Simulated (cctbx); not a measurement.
# Accept or mend?

Cell a = 3.6240 Å, b = 3.6710 Å, c = 15.0180 Å, α = 90.00°, β = 90.00°, γ = 90.00°; space group Immm (no. 71). The compound is Mn2Al4Mo.

The data are simulated with cctbx, not measured: Ga Kα, λ = 1.3414 Å, to d = 0.83 Å, 80 % of the full sphere, strongest reflection 40000 counts, noise from counting, a 4 % proportional error and a noise floor of 4 counts (s.d.); no absorption, and some extinction, which the refinements don't model.

An anisotropic refinement with weights 1/σ² prints:

```text
Rint 0.030, 130 unique reflections to 0.83 A
cycle     R1     wR2    GooF  max shift (A)
   1  0.0175  0.0604   2.624   0.00218
   2  0.0124  0.0351   1.524   0.00000
final R1 0.0124 wR2 0.0351 GooF 1.524  parameters 15  data/parameter 8.7
atom        x        y        z      Ueq    occ   su(xyz)  su(Uiso or U11)
Mo1    0.50000  0.00000  0.00000   0.0058  1.000  0.00000  0.0003
Mn1    0.00000  0.00000  0.81250   0.0073  1.000  0.00005  0.0004
Al1    0.50000  0.00000  0.57459   0.0055  1.000  0.00008  0.0006
Al2    0.00000  0.00000  0.64970   0.0072  1.000  0.00008  0.0006
difference map: max 0.35 min -0.50 rms 0.11
Q1    0.0000  0.0000  0.3627    4    0.35  0.19 A from Al2
Q2    0.0000  0.2763  0.2446    8    0.33  1.33 A from Mn1
Q3    0.0000  0.0000  0.1285    4    0.29  0.89 A from Mn1
Q4    0.0000  0.0000  0.4564    4    0.28  1.59 A from Al2
Q5    0.1680  0.3673  0.0982   16    0.26  0.86 A from Al1
Q6    0.1563  0.0000  0.0000    4    0.26  1.25 A from Mo1
```

Q: Accept it or mend it, and why?

Mend it. The fault: anomalous dispersion left out. Against the right model at the same level, R1 goes from 0.0093 to 0.0124 and GooF from 1.00 to 1.52. No atom is wrong: without f′ and f″ the atoms near an edge get the wrong scattering power, which U and the scale absorb. The signs are weak, and the output alone doesn't single this fault out.

The compound is Mn2Al4Mo. The right model at the same level gives:

```text
Rint 0.030, 130 unique reflections to 0.83 A
cycle     R1     wR2    GooF  max shift (A)
   1  0.0120  0.0307   1.334   0.00060
   2  0.0093  0.0230   0.999   0.00000
final R1 0.0093 wR2 0.0230 GooF 0.999  parameters 15  data/parameter 8.7
atom        x        y        z      Ueq    occ   su(xyz)  su(Uiso or U11)
Mo1    0.50000  0.00000  0.00000   0.0057  1.000  0.00000  0.0002
Mn1    0.00000  0.00000  0.81247   0.0080  1.000  0.00003  0.0003
Al1    0.50000  0.00000  0.57450   0.0075  1.000  0.00005  0.0004
Al2    0.00000  0.00000  0.64955   0.0090  1.000  0.00005  0.0004
difference map: max 0.30 min -0.33 rms 0.09
Q1    0.1566  0.0000  0.0000    4    0.30  1.24 A from Mo1
Q2    0.0000  0.2931  0.2420    8    0.30  1.35 A from Mn1
Q3    0.0000  0.0000  0.1277    4    0.23  0.90 A from Mn1
Q4    0.0000  0.2789  0.3936    8    0.21  1.21 A from Al2
Q5    0.0000  0.3242  0.1533    8    0.19  1.30 A from Mn1
Q6    0.2057  0.1666  0.4093   16    0.18  1.25 A from Al1
```

The model was made for the exercise: a known structure type with other elements put in, its volume estimated, not relaxed; displacement parameters are assumed.

Run times and hardware (cctbx, Mn2Al4Mo), all on 1 thread of Arm Neoverse V2, shared host:

| run | wall time |
| --- | --- |
| refinement | 0.37 s |
| refinement (altered settings) | 0.42 s |

[Middle refinement cycles are left out of these outputs.]

[Logs are printed without paths, hosts, clocks, repeated set-up lines and the standing remarks that a program may print on its own settings, such as how far it seeks lower states.]
